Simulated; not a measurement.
# Quasiparticle gap of BeS (honeycomb bilayer)

Wanted: the fundamental gap of BeS (honeycomb bilayer) with a many-body correction, and what it costs.

Program: an electronic-structure code. Level of theory: PBEsol, then G0W0 on it, plane waves, PAW. Results are calculated unless marked as measured.

## Step 1: The structure

The cell holds 4 atoms: 2 Be and 2 S. Its edges and angles: a = 3.428 Å, b = 3.428 Å, c = 29.600 Å, α = 90.0°, β = 90.0°, γ = 120.0°. Regions: layer 1 (BeS-hc), 2 atoms (1 Be and 1 S); layer 2 (BeS-hc), 2 atoms (1 Be and 1 S). Vacuum lies along c.

The structure was relaxed with PBEsol-D3(BJ). The runs that relaxed it are not among those shown. The default PAW set here is soft_2. Its files were made with PBE. The Coulomb interaction is cut off across the vacuum.

## Step 2: Bands along the symmetry lines

Levels along a band path, at the cheap level, show where the edges lie and whether the meshes to come will hold them.

This step: DFT, PBEsol, plane waves, PAW.

Input file input.yaml:

```yaml
crystal:
  lattice:
    - [3.4279533215, 0.0, 0.0]
    - [-1.7139766608, 2.9686946594, 0.0]
    - [0.0, 0.0, 29.6]
  atoms:
    - { symbol: Be, position: [0.3333333333, 0.6666666667, 0.4498590518] }
    - { symbol: S, position: [0.6666666667, 0.3333333333, 0.4460647777] }
    - { symbol: Be, position: [0.6666666667, 0.3333333333, 0.5462707596] }
    - { symbol: S, position: [0.0, 0.0, 0.5539352223] }
  periodic: [true, true, false]
kpoints:
  mp_grid: { grid: [6, 6, 1] }
  band_path:
    path:
      - [0, 0, 0]
      - [0.5, 0, 0]
      - [0.3333333333333, 0.3333333333333, 0]
      - [0, 0, 0]
    npoints: 10
hamiltonian:
  xc: pbesol
scf:
  occupations: { method: fermi_dirac, width: 0.02 }
  n_extra_bands: 5
output:
  eigenvalues: true
  write_density: true
  write_potential: true
  elf: true
  volumetric_format: npy
```

Command:

```
dft run input.yaml --threads 4 --pin off --max-ram 17510MiB --backend cpu --events-out ev --progress --plain --runs-dir out
```

Numbers of over 12 decimals in the logs are rounded to 6 here.

Log:

```text
scf.n_extra_bands = 5 over 8 filled bands (N_el = 16.0): the run solves 13 bands
Engine: dft, aarch64-unknown-linux-gnu
Pseudopotentials: kind: paw
Pseudopotential: Be, paw, valence charge 2, recommended cutoff 420 eV (normal), Be.paw
Pseudopotential: S, paw, valence charge 6, recommended cutoff 420 eV (normal), S.paw
Functional definition: PBEsol
  exchange = pbesol_x
  correlation = pbesol_c
Crystal: 4 atoms, lattice volume = 301.226 Å³
Basis set: ecut = 420 eV, 5847 PW (Γ)
Bands: 13, of which v1, the nominal top of the filled ones, is band 8 counted from 1 (7 counted from 0)
Symmetry: 6 space group operations
Space group: P3m1 (ITA 156), of the structure as read, at distance tolerance 6.7e-5 Å
k-points: 7 of 36 (time reversal used)
Non-local potential: Be, projectors of the file, l = 0: 2, l = 1: 2, l = 2: 1
Non-local potential: S, projectors of the file, l = 0: 2, l = 1: 2, l = 2: 2
PAW form: soft (Blöchl's): semilocal exchange-correlation on the pseudo side does not see the compensation charge
PAW frozen core: Be, regenerated for the run's functional, and the local potential with it (the file was generated under x = pbe(κ = 0.804, μ = 0.219515), c = pbe(β = 0.066725))
PAW frozen core: S, regenerated for the run's functional, and the local potential with it (the file was generated under x = pbe(κ = 0.804, μ = 0.219515), c = pbe(β = 0.066725))
PAW one-centre angular grid: Be, 110 points (default); XC on 64 Gauss nodes
PAW one-centre angular grid: S, 110 points (default); XC on 64 Gauss nodes
Initial density: superposition of atomic densities (neutral atoms: chi_scale 0, normalization atom), corrected by the library's trained network
Initial wavefunctions: pseudopotential atomic-orbital guess
Functional: x = pbesol(κ = 0.804, μ = 0.123457), c = pbesol(β = 0.046)
SCF iter   1: F=—  HF=-1953.787482 eV  |F-HF|=—  |Δ(HF+E_count)|=         —  Δρ=1.95e-3  dr2=2.51e-2  ethr=1.77e-3  ⟨swp⟩=17.1  Hψ=1113  notcnv=0
preconditioner: auto → none  [insulator: Δε(μ)=3.399 eV  Ē_g=10.726 eV  σ=0.020 eV  W_gap=1.00  n_scr=14 (ndim 8)  ℏωp=8.6 eV  f_vac=0.745  D(μ)=0.00/eV (n_scr^D=0)  ε∞_Penn≈1.6]
SCF iter   2: F=—  HF=-1953.782661 eV  |F-HF|=—  |Δ(HF+E_count)|=   4.82e-3  Δρ=7.02e-4  dr2=6.27e-3  ethr=1.57e-4  ⟨swp⟩=4.1  Hψ=291  notcnv=0  defer=7
SCF iter   3: F=—  HF=-1953.783085 eV  |F-HF|=—  |Δ(HF+E_count)|=   4.24e-4  Δρ=5.09e-4  dr2=6.05e-3  ethr=3.92e-5  ⟨swp⟩=4.1  Hψ=188  notcnv=0  defer=7
SCF iter   4: F=—  HF=-1953.782130 eV  |F-HF|=—  |Δ(HF+E_count)|=   9.55e-4  Δρ=2.19e-4  dr2=1.65e-4  ethr=3.78e-5  ⟨swp⟩=3.4  Hψ=202  notcnv=0  defer=7
SCF iter   5: F=—  HF=-1953.782358 eV  |F-HF|=—  |Δ(HF+E_count)|=   2.28e-4  Δρ=6.17e-5  dr2=4.57e-5  ethr=1.03e-6  ⟨swp⟩=3.9  Hψ=224  notcnv=0  defer=7
SCF iter   6: F=—  HF=-1953.782313 eV  |F-HF|=—  |Δ(HF+E_count)|=   4.48e-5  Δρ=2.76e-5  dr2=2.45e-6  ethr=2.85e-7  ⟨swp⟩=2.6  Hψ=135  notcnv=0  defer=7
SCF iter   7: F=—  HF=-1953.782316 eV  |F-HF|=—  |Δ(HF+E_count)|=   2.98e-6  Δρ=7.02e-6  dr2=5.59e-7  ethr=1.53e-8  ⟨swp⟩=3.6  Hψ=177  notcnv=0  defer=7
SCF iter   8: F=-1953.782316 eV  HF=-1953.782316 eV  |F-HF|=8.97e-9  |Δ(HF+E_count)|=   8.96e-8  Δρ=1.64e-6  dr2=1.63e-8  ethr=6.25e-10  ⟨swp⟩=11.9  Hψ=473  notcnv=0
SCF 1 converged in 8 iterations: F = -1953.782316 eV  dr2 = 1.63e-8
  greatest PAW one-centre occupation: 0.847 electrons in one spin orbital (limit 2), on the S atom at site 1 (counted from 0), in its partial waves of l = 0
NSCF: frozen V_eff on 31 k-points
WARN: The output density's exchange-correlation potential varies sharply where the density is thin. Do not read a vacuum level from v_tot or v_xc, or from such a field of the output density. On a cell that repeats whose density bears no net charge and no dipole along the vacuum's axis use v_es (v_loc + v_h of the components); under efield.dipole_correction with no amplitude use v_es + v_field, which holds any externa [...]
SCF converged after 8 iterations
Free energy (F): -1953.782316 eV
Harris-Foulkes:  -1953.782316 eV  (|F-HF|=8.97e-9)
Internal energy: -1953.782316 eV  (E = F + TS)
E sigma→0 (E₀):  -1953.782316 eV
Fermi energy:    -4.715031 eV
--- Per-component energies (eV) ---
  E_band       = -179.240235
  E_kinetic    = 254.643114
  E_local      = -12821.644734  (includes V_loc(G=0)·N_el)
  E_nonlocal   = 66.499211
  E_hartree    = 6274.841242
  E_xc         = -230.866975
  E_vxc        = -215.501877  (∫ρ·V_xc dr)
  E_paw        = -1283.132967  (= ΣΔE_a)
  E_vpaw       = -12.921672  (= ΣTr[D̂ρ^β])
  E_aug_tail   = 0.000002  (compensation charges beyond the density's cutoff)
  E_ewald      = 5785.735830
  E_core_change = 0.142961  (= ΣΔE_core)
  E_smearing   = -0.000000  (= −TS)
  E_closure    = 0.000000  (closes the sum)
  Σ components = -1953.782316   (vs F -1953.782316, Δ=0.00e0)
--- Band table (eV; the first three rows and the last of 7) ---
  k-point 0: bands = [... 4 lower, -7.6747, -7.6506, -6.7651, -6.7651, -1.6432 (-1.6433°), -0.6156 (-0.6156°?), -0.6156 (-0.6156°?), -0.5172, ... 1 higher]
  k-point 1: bands = [... 4 lower, -8.1444, -8.0419, -7.3152, -7.2181, -1.3152 (-1.3152°), -0.8715 (-0.8718°), -0.4588 (-0.4602°), 0.2086, ... 1 higher]
  k-point 2: bands = [... 4 lower, -8.8582, -8.6264, -7.9167, -6.7781, -2.0342, -1.6253, -0.6660, -0.3811, ... 1 higher]
  k-point 6: bands = [... 4 lower, -10.1614, -10.1349, -7.3659, -6.4602, -2.8349, -1.5482, 1.0447, 1.6952, ... 1 higher]
  ° read free of the cell's end (the report's vacuum.weakly_bound_levels)
  °? not known for the slab's own: over its row's bound_up_to_ev there, or no deeper under its free states than its continued_xc_part_ev in size
```

Elapsed: 2.6 s, on 4 threads of Arm Neoverse V1, shared host; peak memory 0.45 GiB; 9.6 s of CPU time.

This step gave:

```
filled bands                    : 8
gap                             : 3.496 eV
valence top at                  : K
conduction bottom at            : M
least direct gap                : 3.625 eV
cell height                     : 29.60 Å
thickness between outer atoms   : 3.193 Å
ionisation potential (top face) : 6.969 eV
electron affinity (top face)    : 3.473 eV
```

The gap is indirect, with the least direct gap 0.13 eV higher.

Electronic bands along the path, in eV, zero at the top of the highest nominally filled band; v1 is the highest filled band, c1 the lowest empty one:

| point | v4 | v3 | v2 | v1 | c1 | c2 | c3 | c4 |
| --- | --- | --- | --- | --- | --- | --- | --- | --- |
| Γ | -1.21 | -1.19 | -0.30 | -0.30 | 4.82 | 5.84 | 5.84 | 5.94 |
| halfway | -2.41 | -2.07 | -1.13 | -0.59 | 4.94 | 5.39 | 5.95 | 6.54 |
| M | -2.69 | -1.74 | -1.34 | -0.19 | 3.50 | 4.61 | 5.04 | 5.78 |
| halfway | -3.47 | -2.57 | -1.15 | -0.09 | 3.65 | 4.98 | 6.09 | 7.19 |
| K | -3.70 | -3.67 | -0.91 | 0.00 | 3.63 | 4.91 | 7.50 | 8.16 |
| halfway | -2.62 | -2.31 | -1.68 | -0.44 | 5.36 | 5.81 | 6.15 | 6.80 |
| Γ | -1.21 | -1.19 | -0.30 | -0.30 | 4.82 | 5.84 | 5.84 | 5.94 |

ELF in the ca plane at fractional y = 0.333, with atoms of S and Be within 0.2 Å of it. It is the smooth field of the valence electrons, not physical close to the nuclei.

Ten even steps from '0' (0.00) to '9' (0.86), each cell a mean:
```
00000000000000001368999985115788742100000000
00000000000000013589986897212223321000000000
00000000000000014689930698310000010000000000
00000000000000013689952798311000110000000000
00000000000000002579999996213566531000000000
00000000000000000246899973125898863100000000
00000000000000000012355431026888875210000000
00000000000000000001223210026788875310000000
00000000000000000124678752026888864200000000
```
Columns run along c (16.0 Å, from fractional 0.18 to 0.72 of the cell), rows up along a (3.4 Å). Atoms in or near the plane, at fractional coordinates: S at (0.45, 0.67), Be at (0.55, 0.67).

Electrostatic potential energy in the ca plane at fractional y = 0.333, with atoms of S and Be within 0.2 Å of it. With pseudopotentials it is smooth inside the atoms' cores, unlike the true potential.

Values in eV, 5 rows by 16 columns, each cell a mean:
```
 -1  -1  -1  -1  -1   0  -1 -16 -21  -3 -11 -13  -1   0   0   1
 -1  -1  -1  -1   0   0  -1 -29 -34  -5 -25 -29  -2   0   0   1
 -1  -1  -1  -1  -1   0  -1 -17 -23  -3 -12 -14  -1   0   0   1
 -1  -1  -1  -1  -1  -1  -1  -5  -6  -2  -4  -7  -1   0   1   1
 -1  -1  -1  -1  -1  -1  -1  -4  -6  -2  -4  -7  -1   0   1   1
```
Columns run along c (16.0 Å, from fractional 0.18 to 0.72 of the cell; values clipped at the 3rd and 97th percentile), rows up along a (3.4 Å). Atoms in or near the plane, at fractional coordinates: S at (0.45, 0.67), Be at (0.55, 0.67).

## Step 3: One-shot GW

G0W0 replaces the xc potential by the self-energy, built once from these orbitals. Only a window of levels is corrected, while the sums run over the empty bands that the input names.

This step: G0W0 on PBEsol, plane waves, PAW.

input.yaml, the sections that differ from step 2:

```yaml
kpoints:
  mp_grid: { grid: [6, 6, 1] }
scf:
  occupations: { method: fixed }
  convergence: { dr2_threshold: 1.0e-10 }
gw:
  n_empty_bands: 444
  ecut_chi: 75.0
  qp_bands: [v2, c2]
  qp_kpoints: band_edges
  screening: { model: contour_deformation }
# crystal, hamiltonian: as in step 2
# output: removed
```

Log:

```text
[...]
Crystal: 4 atoms, lattice volume = 301.226 Å³
Basis set: ecut = 420 eV, 5847 PW (Γ)
Bands: 12, of which v1, the nominal top of the filled ones, is band 8 counted from 1 (7 counted from 0)
Symmetry: 6 space group operations
[...]
k-points: 7 of 36 (time reversal used)
[...]
SCF iter   1: F=—  HF=-1953.787993 eV  |F-HF|=—  |Δ(HF+E_count)|=         —  Δρ=1.96e-3  dr2=2.53e-2  ethr=1.77e-3  ⟨swp⟩=7.6  Hψ=632  notcnv=0  defer=14
[...]
SCF iter  10: F=-1953.782316 eV  HF=-1953.782316 eV  |F-HF|=3.32e-11  |Δ(HF+E_count)|=  2.23e-10  Δρ=9.87e-8  dr2=6.00e-11  ethr=1.00e-12  ⟨swp⟩=14.0  Hψ=902  notcnv=0
SCF 1 converged in 10 iterations: F = -1953.782316 eV  dr2 = 6.00e-11
[...]
NSCF: frozen V_eff on 7 k-points
G₀W₀ screening: q 1/7
[... further progress lines ...]
SCF converged after 10 iterations
Free energy (F): -1953.782316 eV
[...]
Internal energy: -1953.782316 eV  (E = F + TS)
E sigma→0 (E₀):  -1953.782316 eV
Fermi energy:    -6.460177 eV
[...]
--- Band table (eV; the first three rows and the last of 7) ---
  k-point 0: bands = [... 4 lower, -7.6748, -7.6506, -6.7651, -6.7651, -1.6433 (-1.6435°), -0.6157, -0.6157, -0.5176]
  k-point 1: bands = [... 4 lower, -8.1445, -8.0419, -7.3152, -7.2181, -1.3154 (-1.3154°), -0.8717 (-0.8720°), -0.4589, 0.2083]
  k-point 2: bands = [... 4 lower, -8.8583, -8.6265, -7.9167, -6.7781, -2.0343, -1.6255, -0.6661, -0.3811]
  k-point 6: bands = [... 4 lower, -10.1614, -10.1348, -7.3660, -6.4602, -2.8350, -1.5482, 1.0446, 1.6951]
  ° read free of the cell's end (the report's vacuum.weakly_bound_levels)
--- G₀W₀: contour deformation, 6 samples at zero and on the imaginary axis and 2 off it, 36 q-points, 444 empty bands' worth ---
  eigenvalues of the whole cell's RPA ε∞ on this k-mesh (on a slab, of 1 + 4πα/V) = 1.1606, 1.8601, 1.8601; static W/v taken at q = 0 is 0.678754
  bands read: the sum over 452 bands ends inside a degenerate multiplet in 1 slot, whose members it reads at an even weight; the widest, k=0: bands 452 to 453 (counted from 1) at 1/2 each
  gw.qp_kpoints: band_edges: 7 of 7 stored k-points solved, in 1 pass; an edge of the gap read off the rows below is read off those points alone
    ik  band        ε_KS         Σx   Σc(E_QP)       V_xc       Z   E_QP_lin       E_QP  E_QP is
     0     7     -6.7651   -18.6291     1.9866   -15.5147  0.7824    -7.9107    -7.8930  root
     0     8     -6.7651   -18.6291     1.9866   -15.5147  0.7824    -7.9107    -7.8930  root
     0     9     -1.6433    -3.8205    -2.6398    -7.0955  0.8469    -1.0034    -1.0081  root
     0    10     -0.6157    -6.1829    -4.0072   -11.6041  0.7966     0.8303     0.7984  root
     1     7     -7.3152   -16.7962     2.1595   -13.4049  0.7653    -8.5765    -8.5469  root
     1     8     -7.2181   -18.4125     2.0922   -15.1667  0.7786    -8.3914    -8.3716  root
     1     9     -1.3154    -5.2321    -3.3764    -9.6439  0.8179    -0.2653    -0.2799  root
     1    10     -0.8717    -4.2122    -2.9703    -8.0800  0.8329     0.0363     0.0258  root
     2     7     -7.9167   -18.2930     2.3158   -14.7750  0.7717    -9.1430    -9.1189  root
     2     8     -6.7781   -17.1243     2.0224   -13.9157  0.7690    -7.9890    -7.9643  root
     2     9     -2.0343    -5.2501    -3.6089    -9.8670  0.8032    -1.0115    -1.0263  root
     2    10     -1.6255    -5.7992    -3.7470   -10.6911  0.8035    -0.4618    -0.4806  root
     3     7     -7.8040   -16.8052     2.1086   -13.5101  0.7635    -9.0180    -8.9905  root
     3     8     -6.6538   -16.9888     1.9750   -13.8412  0.7693    -7.8503    -7.8264  root
     3     9     -2.9640    -5.1023    -3.3773    -9.4109  0.8083    -2.0217    -2.0328  root
     3    10     -1.8485    -6.0184    -3.6675   -10.8220  0.8050    -0.6946    -0.7124  root
     4     7     -8.1427   -17.9824     2.3335   -14.4363  0.7693    -9.3814    -9.3553  root
     4     8     -6.8956   -17.0244     2.0445   -13.7825  0.7685    -8.1187    -8.0930  root
     4     9     -1.1022    -5.1088    -3.8271    -9.9419  0.7916    -0.0766    -0.0963  root
     4    10     -0.6481    -5.2881    -3.5537    -9.8498  0.8039     0.3764     0.3599  root
     5     7     -7.8758   -16.6220     2.1183   -13.3119  0.7628    -9.0965    -9.0677  root
     5     8     -6.5390   -17.3541     1.9897   -14.1961  0.7699    -7.7304    -7.7073  root
     5     9     -2.5569    -4.8735    -3.5634    -9.3944  0.8030    -1.5864    -1.5994  root
     5    10     -1.3411    -5.0555    -3.7094    -9.7700  0.7989    -0.3206    -0.3361  root
     6     7     -7.3660   -17.1762     1.9458   -14.0852  0.7696    -8.5334    -8.5111  root
     6     8     -6.4602   -17.3992     2.0345   -14.1851  0.7689    -7.6638    -7.6398  root
     6     9     -2.8350    -4.3364    -3.6387    -8.9255  0.8037    -1.8718    -1.8845  root
     6    10     -1.5482    -4.9988    -3.7409    -9.7491  0.7988    -0.5238    -0.5388  root
```

Wall time 2.8 min (4 threads); peak memory 4 GiB.

This step gave:

| Property | Result |
| --- | --- |
| bands summed | 452 |
| plane waves in the screening matrix | 479 |
| q-points in the mesh | 36 |
| G0W0 gap on the mesh | 5.607 eV |
| k of the valence top | 0.3333, 0.3333, 0 |
| k of the conduction bottom | 0, -0.5, 0 |
| starting gap on the mesh | 3.496 eV |
| Z at the valence top | 0.7689 |
| Z at the conduction bottom | 0.8083 |
| least direct G0W0 gap on the computed points | 5.755 eV |

The gap on the mesh goes from 3.50 eV to 5.61 eV, a correction of +2.11 eV. Between the two edge states, bare exchange in place of the xc potential would open the gap by 7.52 eV, and correlation takes back 5.41 eV.

(Continued in part 2 of 2.)

[Paths, hosts, dates, memory and timing lines, banners, echoed tables and standing remarks are left out of the program output.]

[Logs are printed without paths, hosts, clocks, repeated set-up lines and the standing remarks that a program may print on its own settings, such as how far it seeks lower states.]

[Runs of the session that timed out or met a known fault of the program may be left out.]

[Cells called generated may have been cut or substituted from an entry of the Crystallography Open Database or the Materials Project.]

[Hosts, paths, dates, database ids (printed as entryN), source tags and the programs' standing remarks are cut or masked in the printed files.]
